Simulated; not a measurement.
# NaNF6 (built on the sites of a database entry of NaSbF6): a soft mode frozen in, part 2 of 3

Which phase does NaNF6 (built on the sites of a database entry of NaSbF6) fall into along its unstable mode, and how much energy does it gain?

DFT PBEsol, scalar-relativistic, plane waves, PAW.

So far, highest frequency on the path or at a solved wavevector (cm⁻¹): step 2 (the dispersion) 784. Also lowest frequency on the path (cm⁻¹): step 2 -69.9.

The structure was built from a prototype and need not be the compound's stable phase.

### 6. Relaxation from the frozen mode

Starting from the lowest point found, all atoms and the cell are let go, so that strain and other modes of the same symmetry can join in.

The input, input.yaml:

```yaml
crystal:
  lattice:
    - [0.0, 3.8883187031, 3.8883187031]
    - [3.8883187031, 0.0, 3.8883187031]
    - [3.8883187031, 3.8883187031, 0.0]
  atoms:
    - { symbol: Na, position: [0.5, 0.5, 0.5] }
    - { symbol: "N", position: [0.0, 0.0, 0.0] }
    - { symbol: F, position: [0.8412858857, 0.2410118951, 0.1587141143] }
    - { symbol: F, position: [0.1998630047, 0.8001369953, 0.1998630047] }
    - { symbol: F, position: [0.1587141143, 0.7589881049, 0.8412858857] }
    - { symbol: F, position: [0.8001369953, 0.1998630047, 0.8001369953] }
    - { symbol: F, position: [0.2410118951, 0.1587141143, 0.7589881049] }
    - { symbol: F, position: [0.7589881049, 0.8412858857, 0.2410118951] }
kpoints:
  mp_grid: { grid: [6, 6, 6] }
hamiltonian:
  xc: pbesol
scf:
  occupations: { method: fixed }
output:
  forces: true
  stress: true
  eigenvalues: true
relax:
  adjacent_minimum: "off"
  f_tol: 0.002
  max_steps: 120
  cell: { stress_tol: 0.03 }
```

Run with:

```
> dft run input.yaml --threads 8 --pin off --max-ram 14336MiB --backend cpu --events-out ev --progress --plain --runs-dir out
```

Numbers of over 12 decimals in the logs are rounded to 6 here.

Output:

```text
[...]
Crystal: 8 atoms, lattice volume = 117.575 Å³
Basis set: ecut = 420 eV, 2277 PW (Γ), exchange–correlation on 80×80×80 points (8 copies of the dense FFT grid, shifted against one another)
Bands: 36, of which v1, the nominal top of the filled ones, is band 28 counted from 1 (27 counted from 0)
Symmetry: 8 space group operations
[...]
k-points: 36 of 216
[...]
SCF iter   1: F=—  HF=-6645.629561 eV  |F-HF|=—  |Δ(HF+E_count)|=         —  Δρ=9.14e-3  dr2=4.10e-2  ethr=1.77e-3  ⟨swp⟩=4.0  Hψ=4733  notcnv=0  defer=145
[...]
SCF iter   8: F=-6645.618933 eV  HF=-6645.618933 eV  |F-HF|=5.58e-8  |Δ(HF+E_count)|=   1.07e-6  Δρ=3.52e-6  dr2=2.49e-8  ethr=1.79e-10  ⟨swp⟩=8.7  Hψ=6387  notcnv=0
SCF 1 converged in 8 iterations: F = -6645.618933 eV  dr2 = 2.49e-8
[...]
relax step   1: F+E_penalty+E_count = -6645.61893320 eV  Δ(F+E_penalty+E_count) = +0.000e0 eV  max|allowed force component| = 5.270e-1 eV/Å  Δτ_max = 0.0000 Å  P = -2.163 GPa  Ω = 117.575 Å³  (8 SCF iters, dr2 threshold 1.00e-7 eV, accepted)
Crystal: 8 atoms, lattice volume = 116.031 Å³
Basis set: ecut = 420 eV, 2229 PW (Γ), exchange–correlation on 80×80×80 points (8 copies of the dense FFT grid, shifted against one another)
[...]
iter 1 solved again at ethr=3.42e-5 eV; its pass at ethr=3.10e-3 eV (dr2=1.92e-2 eV) is discarded
[...]
SCF iter   7: F=-6645.660741 eV  HF=-6645.660741 eV  |F-HF|=2.21e-8  |Δ(HF+E_count)|=   2.95e-7  Δρ=1.15e-5  dr2=2.28e-7  ethr=1.43e-9  ⟨swp⟩=9.9  Hψ=5866  notcnv=0
SCF 2 converged in 7 iterations: F = -6645.660741 eV  dr2 = 2.28e-7
relax step   2: F+E_penalty+E_count = -6645.66074105 eV  Δ(F+E_penalty+E_count) = -4.181e-2 eV  max|allowed force component| = 3.109e-1 eV/Å  Δτ_max = 0.0312 Å  P = -1.130 GPa  Ω = 116.031 Å³  energy of the carried Pulay correction = +7.630e-3 eV  (7 SCF iters, dr2 threshold 8.00e-7 eV, accepted)
Crystal: 8 atoms, lattice volume = 112.496 Å³
Basis set: ecut = 420 eV, 2173 PW (Γ), exchange–correlation on 80×80×80 points (8 copies of the dense FFT grid, shifted against one another)
[...]
SCF iter   8: F=-6645.730512 eV  HF=-6645.730511 eV  |F-HF|=1.03e-7  |Δ(HF+E_count)|=   3.92e-7  Δρ=1.01e-5  dr2=1.37e-7  ethr=1.43e-9  ⟨swp⟩=9.7  Hψ=5885  notcnv=0
SCF 3 converged in 8 iterations: F = -6645.730512 eV  dr2 = 1.37e-7
relax step   3: F+E_penalty+E_count = -6645.73051153 eV  Δ(F+E_penalty+E_count) = -6.977e-2 eV  max|allowed force component| = 7.936e-2 eV/Å  Δτ_max = 0.1274 Å  P = +0.265 GPa  Ω = 112.496 Å³  energy of the carried Pulay correction = +2.549e-2 eV  (8 SCF iters, dr2 threshold 8.00e-7 eV, accepted)
[... from here on, the SCF cycles and remarks between the steps are left out ...]
relax step   4: F+E_penalty+E_count = -6645.78336261 eV  Δ(F+E_penalty+E_count) = -5.285e-2 eV  max|allowed force component| = 2.135e-1 eV/Å  Δτ_max = 0.1964 Å  P = -0.267 GPa  Ω = 109.210 Å³  energy of the carried Pulay correction = +4.259e-2 eV  (8 SCF iters, dr2 threshold 4.35e-7 eV, accepted)
relax step   5: F+E_penalty+E_count = -6645.78327400 eV  Δ(F+E_penalty+E_count) = +8.860e-5 eV  max|allowed force component| = 1.367e-1 eV/Å  Δτ_max = 0.0224 Å  P = -0.362 GPa  Ω = 110.893 Å³  energy of the carried Pulay correction = +3.377e-2 eV  (7 SCF iters, dr2 threshold 8.00e-7 eV, accepted)
relax step   6: F+E_penalty+E_count = -6645.78724093 eV  Δ(F+E_penalty+E_count) = -3.967e-3 eV  max|allowed force component| = 1.099e-1 eV/Å  Δτ_max = 0.0575 Å  P = -0.403 GPa  Ω = 111.275 Å³  energy of the carried Pulay correction = +3.179e-2 eV  (7 SCF iters, dr2 threshold 8.00e-7 eV, accepted)
relax step   7: F+E_penalty+E_count = -6645.79629874 eV  Δ(F+E_penalty+E_count) = -9.058e-3 eV  max|allowed force component| = 5.685e-2 eV/Å  Δτ_max = 0.0455 Å  P = +0.003 GPa  Ω = 110.261 Å³  energy of the carried Pulay correction = +3.707e-2 eV  (7 SCF iters, dr2 threshold 8.00e-7 eV, accepted)
relax step   8: F+E_penalty+E_count = -6645.79660742 eV  Δ(F+E_penalty+E_count) = -3.087e-4 eV  max|allowed force component| = 2.617e-2 eV/Å  Δτ_max = 0.0117 Å  P = +0.131 GPa  Ω = 110.255 Å³  energy of the carried Pulay correction = +3.710e-2 eV  (7 SCF iters, dr2 threshold 2.02e-7 eV, accepted)
relax step   9: F+E_penalty+E_count = -6645.79411162 eV  Δ(F+E_penalty+E_count) = +2.496e-3 eV  max|allowed force component| = 2.411e-3 eV/Å  Δτ_max = 0.0098 Å  P = -0.030 GPa  Ω = 110.770 Å³  energy of the carried Pulay correction = +3.441e-2 eV  (8 SCF iters, dr2 threshold 5.29e-8 eV, accepted)
relax step  10: F+E_penalty+E_count = -6645.79505607 eV  Δ(F+E_penalty+E_count) = -9.445e-4 eV  max|allowed force component| = 1.124e-3 eV/Å  Δτ_max = 0.0012 Å  P = -0.005 GPa  Ω = 110.593 Å³  energy of the carried Pulay correction = +3.533e-2 eV  (8 SCF iters, dr2 threshold 2.76e-9 eV, accepted)
relax step  11: F+E_penalty+E_count = -6645.77233440 eV  Δ(F+E_penalty+E_count) = +2.272e-2 eV  max|allowed force component| = 2.676e-3 eV/Å  Δτ_max = 0.0000 Å  P = -0.444 GPa  Ω = 110.593 Å³  stress off target by 5.31e-1 GPa  SCF on the basis re-selected at this cell (its energy is not comparable with the rows above)  (8 SCF iters)
relax step  12: F+E_penalty+E_count = -6645.78545861 eV  Δ(F+E_penalty+E_count) = -1.312e-2 eV  max|allowed force component| = 3.457e-3 eV/Å  Δτ_max = 0.0113 Å  P = +0.019 GPa  Ω = 108.569 Å³  energy of the carried Pulay correction = +1.008e-2 eV  (7 SCF iters, dr2 threshold 7.04e-7 eV, accepted)
relax step  13: F+E_penalty+E_count = -6645.78531569 eV  Δ(F+E_penalty+E_count) = +1.429e-4 eV  max|allowed force component| = 4.635e-3 eV/Å  Δτ_max = 0.0026 Å  P = -0.020 GPa  Ω = 108.599 Å³  energy of the carried Pulay correction = +9.920e-3 eV  (6 SCF iters, dr2 threshold 9.68e-9 eV, accepted)
relax step  14: F+E_penalty+E_count = -6645.78533538 eV  Δ(F+E_penalty+E_count) = -1.969e-5 eV  max|allowed force component| = 1.207e-4 eV/Å  Δτ_max = 0.0007 Å  P = -0.000 GPa  Ω = 108.597 Å³  energy of the carried Pulay correction = +9.934e-3 eV  (6 SCF iters, dr2 threshold 1.34e-9 eV, accepted)
relax step  15: F+E_penalty+E_count = -6645.77599800 eV  Δ(F+E_penalty+E_count) = +9.337e-3 eV  max|allowed force component| = 6.292e-4 eV/Å  Δτ_max = 0.0000 Å  P = -0.103 GPa  Ω = 108.597 Å³  stress off target by 1.22e-1 GPa  SCF on the basis re-selected at this cell (its energy is not comparable with the rows above)  (7 SCF iters)
relax step  16: F+E_penalty+E_count = -6645.77813723 eV  Δ(F+E_penalty+E_count) = -2.139e-3 eV  max|allowed force component| = 3.064e-4 eV/Å  Δτ_max = 0.0025 Å  P = -0.017 GPa  Ω = 108.213 Å³  energy of the carried Pulay correction = +1.985e-3 eV  (7 SCF iters, dr2 threshold 3.75e-8 eV, accepted)
relax step  17: F+E_penalty+E_count = -6645.77623205 eV  Δ(F+E_penalty+E_count) = +1.905e-3 eV  max|allowed force component| = 4.062e-4 eV/Å  Δτ_max = 0.0000 Å  P = -0.029 GPa  Ω = 108.213 Å³  stress off target by 3.45e-2 GPa  SCF on the basis re-selected at this cell (its energy is not comparable with the rows above)  (8 SCF iters)
relax step  18: F+E_penalty+E_count = -6645.77691824 eV  Δ(F+E_penalty+E_count) = -6.862e-4 eV  max|allowed force component| = 3.815e-4 eV/Å  Δτ_max = 0.0007 Å  P = -0.002 GPa  Ω = 108.085 Å³  energy of the carried Pulay correction = +6.733e-4 eV  (8 SCF iters, dr2 threshold 2.98e-9 eV, accepted)
[...]
SCF iter   6: F=-6645.776188 eV  HF=-6645.776188 eV  |F-HF|=9.09e-13  |Δ(HF+E_count)|=  1.27e-11  Δρ=1.22e-7  dr2=1.26e-11  ethr=1.00e-12  ⟨swp⟩=10.9  Hψ=6855  notcnv=0
SCF 19 converged in 6 iterations: F = -6645.776188 eV  dr2 = 1.26e-11
relax step  19: F+E_penalty+E_count = -6645.77618777 eV  Δ(F+E_penalty+E_count) = +7.305e-4 eV  max|allowed force component| = 3.537e-4 eV/Å  Δτ_max = 0.0000 Å  P = -0.005 GPa  Ω = 108.085 Å³  stress off target by 5.71e-3 GPa  SCF on the basis re-selected at this cell (its energy is not comparable with the rows above)  (6 SCF iters)
[...]
SCF converged after 6 iterations
Free energy (F): -6645.776188 eV
[...]
Internal energy: -6645.776188 eV  (E = F + TS)
E sigma→0 (E₀):  -6645.776188 eV
Fermi energy:    -1.286789 eV
[...]
--- Forces (eV/Å), atoms counted from 1 ---
  atom   1  Na     0.00000000     0.00000000    -0.00000000
  atom   2  N     -0.00000000     0.00000000     0.00000000
  atom   3  F     -0.00027832     0.00000000     0.00011932
  atom   4  F     -0.00000000     0.00035374     0.00000000
  atom   5  F      0.00027832    -0.00000000    -0.00011932
  atom   6  F      0.00000000    -0.00035374    -0.00000000
  atom   7  F     -0.00011932     0.00000000    -0.00027832
  atom   8  F      0.00011932    -0.00000000     0.00027832
  max |Σ_I F_I| component: 4.34e-19 eV/Å
--- Stress (GPa, compression-positive) ---
       -0.005713       0.000000       0.000000
        0.000000      -0.002126      -0.000000
       -0.000000      -0.000000      -0.005713
  P = ⅓ Tr σ = -0.0045 GPa (-0.045 kbar)
--- Band table (eV; the first three rows and the last of 36) ---
  k-point 0: bands = [... 24 lower, -2.3025, -1.7398, -1.2868, -1.2868, 0.7001, 4.2195, 4.7647, 4.7647, ... 4 higher]
  k-point 1: bands = [... 24 lower, -2.3152, -1.6809, -1.3205, -1.2972, 0.8335, 4.2134, 4.6848, 4.7593, ... 4 higher]
  k-point 2: bands = [... 24 lower, -2.3062, -1.5621, -1.3907, -1.3210, 1.0825, 4.1832, 4.5345, 4.7693, ... 4 higher]
  k-point 35: bands = [... 24 lower, -2.2841, -1.7712, -1.3880, -1.3880, 1.1039, 4.3960, 4.7686, 4.7686, ... 4 higher]
--- Relaxed structure (15 steps of the walk, 15 accepted, 4 SCFs on fresh bases) ---
  F+E_penalty+E_count = -6645.77618777 eV   max|allowed force component| = 3.537e-4 eV/Å   (the final SCF, on the basis selected at the relaxed cell)
  cell:  # Å, volume = 108.0846 Å³
    - [0, 3.879298, 3.732419]
    - [3.732419, 0, 3.732419]
    - [3.732419, 3.879298, 0]
  atoms:
    - { symbol: Na, position: [0.500000, 0.500000, 0.5] }
    - { symbol: N, position: [6.238949392194216e-19, 1.5632227946363742e-18, -6.308658323950577e-19] }
    - { symbol: F, position: [0.915593, 0.281811, 0.084407] }
    - { symbol: F, position: [0.202319, 0.797681, 0.202319] }
    - { symbol: F, position: [0.084407, 0.718189, 0.915593] }
    - { symbol: F, position: [0.797681, 0.202319, 0.797681] }
    - { symbol: F, position: [0.281811, 0.084407, 0.718189] }
    - { symbol: F, position: [0.718189, 0.915593, 0.281811] }
```

The job ended after 24 s (8 threads of Arm Neoverse V2, shared host; peak memory 0.58 GiB; 2.9 min of CPU time).

The steps of the relaxation:

| step | energy less that of the first step (eV) | largest force component (eV/Å) | pressure (GPa) | volume (Å³) |
| --- | --- | --- | --- | --- |
| 1 | 0.0000 | 0.5270 | -2.16 | 117.58 |
| 2 | -0.0418 | 0.3109 | -1.13 | 116.03 |
| 3 | -0.1116 | 0.0794 | 0.26 | 112.50 |
| 4 | -0.1644 | 0.2135 | -0.27 | 109.21 |
| 5 | -0.1643 | 0.1367 | -0.36 | 110.89 |
| 6 | -0.1683 | 0.1099 | -0.40 | 111.28 |
| 7 | -0.1774 | 0.0569 | 0.00 | 110.26 |
| 8 | -0.1777 | 0.0262 | 0.13 | 110.25 |
| 9 | -0.1752 | 0.0024 | -0.03 | 110.77 |
| 10 | -0.1761 | 0.0011 | -0.01 | 110.59 |
| 11* | -0.1534 | 0.0027 | -0.44 | 110.59 |
| 12 | -0.1665 | 0.0035 | 0.02 | 108.57 |
| 13 | -0.1664 | 0.0046 | -0.02 | 108.60 |
| 14 | -0.1664 | 0.0001 | 0.00 | 108.60 |
| 15* | -0.1571 | 0.0006 | -0.10 | 108.60 |
| 16 | -0.1592 | 0.0003 | -0.02 | 108.21 |
| 17* | -0.1573 | 0.0004 | -0.03 | 108.21 |
| 18 | -0.1580 | 0.0004 | 0.00 | 108.08 |
| 19* | -0.1573 | 0.0004 | 0.00 | 108.08 |

Relaxation steps marked * repeat the geometry before them on a plane-wave basis chosen anew for their cell, so energy and pressure can jump there.

The run keeps the 8 symmetry operations that it works with, so distortions that break them were not tested.

| conventional cell, symmetrised | before | after | change |
| --- | --- | --- | --- |
| a (Å) | 5.499 | 5.278 | -4.0 % |
| b (Å) | 5.499 | 5.278 | -4.0 % |
| c (Å) | 7.777 | 7.759 | -0.2 % |
| volume (Å³/atom) | 14.70 | 13.51 | -8.1 % |

The atoms that moved most (Å, as changes of fractional coordinates times the final cell):

| atom | dx | dy | dz | length |
| --- | --- | --- | --- | --- |
| F3 | -0.125 | 0.000 | 0.430 | 0.447 |
| F8 | 0.430 | 0.000 | 0.125 | 0.447 |
| F7 | -0.430 | 0.000 | -0.125 | 0.447 |
| F5 | 0.125 | 0.000 | -0.430 | 0.447 |
| F4 | 0.000 | 0.019 | 0.000 | 0.019 |
| F6 | 0.000 | -0.019 | 0.000 | 0.019 |

Final coordinates:

```cif
data_structure
_symmetry_space_group_name_H-M 'P 1'
_symmetry_Int_Tables_number 1
_cell_length_a 5.3833
_cell_length_b 5.2784
_cell_length_c 5.3833
_cell_angle_alpha 60.642
_cell_angle_beta 58.715
_cell_angle_gamma 60.642
_cell_volume 108.08
loop_
_atom_site_label
_atom_site_type_symbol
_atom_site_fract_x
_atom_site_fract_y
_atom_site_fract_z
_atom_site_occupancy
Na1 Na 0.50000 0.50000 0.50000 1
N2 N 0.00000 0.00000 0.00000 1
F3 F 0.91559 0.28181 0.08441 1
F4 F 0.20232 0.79768 0.20232 1
F5 F 0.08441 0.71819 0.91559 1
F6 F 0.79768 0.20232 0.79768 1
F7 F 0.28181 0.08441 0.71819 1
F8 F 0.71819 0.91559 0.28181 1
```

This step gave:

* pressure: -0.004517 GPa
* gap on the k-mesh: 1.987 eV
* volume per atom: 13.51 Å³

The distorted start has space group I4/m; the relaxation ends in I4/m.

### 7. The new phase in its own primitive cell

The relaxed structure is symmetrised, reduced to its primitive cell and relaxed tightly, as its phonons need.

The input, input.yaml:

```yaml
crystal:
  lattice:
    - [-2.6392185599, 2.6392185599, 3.8792977345]
    - [2.6392185599, -2.6392185599, 3.8792977345]
    - [2.6392185599, 2.6392185599, -3.8792977345]
  atoms:
    - { symbol: Na, position: [0.5, 0.5, 0.0] }
    - { symbol: "N", position: [0.0, 0.0, 0.0] }
    - { symbol: F, position: [0.0844066491, 0.2818106671, 0.3662173163] }
    - { symbol: F, position: [0.2023190423, 0.2023190423, 0.0] }
    - { symbol: F, position: [0.9155933509, 0.7181893329, 0.6337826837] }
    - { symbol: F, position: [0.7976809577, 0.7976809577, 0.0] }
    - { symbol: F, position: [0.7181893329, 0.0844066491, 0.802595982] }
    - { symbol: F, position: [0.2818106671, 0.9155933509, 0.197404018] }
kpoints:
  mp_grid: { grid: [6, 6, 6] }
hamiltonian:
  xc: pbesol
scf:
  occupations: { method: fixed }
output:
  forces: true
  stress: true
  eigenvalues: true
relax:
  adjacent_minimum: "off"
  f_tol: 0.001
  max_steps: 60
  cell: { stress_tol: 0.01 }
```

Output:

```text
[...]
Crystal: 8 atoms, lattice volume = 108.085 Å³
Basis set: ecut = 420 eV, 2109 PW (Γ), exchange–correlation on 72×72×72 points (8 copies of the dense FFT grid, shifted against one another)
Bands: 36, of which v1, the nominal top of the filled ones, is band 28 counted from 1 (27 counted from 0)
Symmetry: 8 space group operations
[...]
k-points: 36 of 216
[...]
atoms:
    - { symbol: Na, position: [0.500000, 0.500000, 0.0] }
    - { symbol: N, position: [0.0, 0.0, 0.0] }
    - { symbol: F, position: [0.084407, 0.281811, 0.366217] }
    - { symbol: F, position: [0.202319, 0.202319, 0.0] }
    - { symbol: F, position: [0.915593, 0.718189, 0.63378268375] }
    - { symbol: F, position: [0.797681, 0.797681, 0.0] }
    - { symbol: F, position: [0.718189332875, 0.084406649125, 0.802596] }
    - { symbol: F, position: [0.281811, 0.915593350875, 0.197404] }
[key lines of the parts left out:]
SCF converged after 9 iterations
Free energy (F): -6645.776188 eV
Fermi energy:    -1.286789 eV
P = ⅓ Tr σ = -0.0045 GPa (-0.045 kbar)
```

Elapsed: 2.8 s, on 8 threads; peak memory 0.54 GiB.

Little changed from the start: no atom moved by 0.005 Å and no cell edge by 0.1 %.

This step gave:

| Quantity | Value |
| --- | --- |
| pressure | -0.004523 GPa |
| direct gap on mesh | 1.987 eV |

The largest force component left is 0.35 meV/Å and the pressure is -0.005 GPa, within the tolerances set. The cell now holds 13.51 Å³/atom.

[end of part 2 of 3]

[Logs are printed without paths, hosts, clocks, repeated set-up lines and the standing remarks that a program may print on its own settings, such as how far it seeks lower states.]

[Hosts, paths, dates, database ids (printed as entryN), source tags and the programs' standing remarks are cut or masked in the printed files.]
